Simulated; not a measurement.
## A hypothetical structure for CsRuBr3

It takes space group Pm-3m (No. 221, cubic). The conventional cell has a = 5.133 Å, b = 5.133 Å, c = 5.133 Å, α = 90.00°, β = 90.00°, γ = 90.00°. Cs has 12 Br at 3.63 Å nearest. Nearest to Ru lie 6 Br at 2.57 Å. Nearest to Br lie 2 Ru at 2.57 Å and 4 Cs at 3.63 Å. Farther neighbours and most contacts between anions are not listed.

```yaml
method: DFT, PBEsol, plane-wave PAW, files of the set soft_1, scalar-relativistic, no spin, cell and ions relaxed at zero pressure; PAW set soft_1 (and 1 further level or step)
program: unnamed code
settings_of_one_run: cutoff 420 eV, 5×5×5 k-mesh, Fermi-Dirac occupations, smearing width 0.05 eV, PAW set soft 1
cost: 2 runs, 6.9 s in all on 4 threads of Intel Xeon Platinum 8559C (Emerald Rapids), shared host (the runs of this entry)
notes: This run has no spin polarisation, although Ru can carry a moment. Bands cross the Fermi level, so it is a metal or semimetal at this level. Spin-orbit coupling is left out, which can matter for elements this heavy. The runs have no spin, and magnetism wasn’t tested.
space_group_relaxed: Pm-3m
conventional_cell: a = 5.133, b = 5.133, c = 5.133 Å; α = 90.0°, β = 90.0°, γ = 90.0°
volume_per_atom: 27.05 Å³ (guess 33.75)
```

CsRuBr3 relaxes to Pm-3m with a = 5.133, b = 5.133 and c = 5.133 Å. The guessed volume was 25 % too large.

[Logs are printed without paths, hosts, clocks, repeated set-up lines and the standing remarks that a program may print on its own settings, such as how far it seeks lower states.]

[Hosts, paths, dates, database ids (printed as entryN), source tags and the programs' standing remarks are cut or masked in the printed files.]
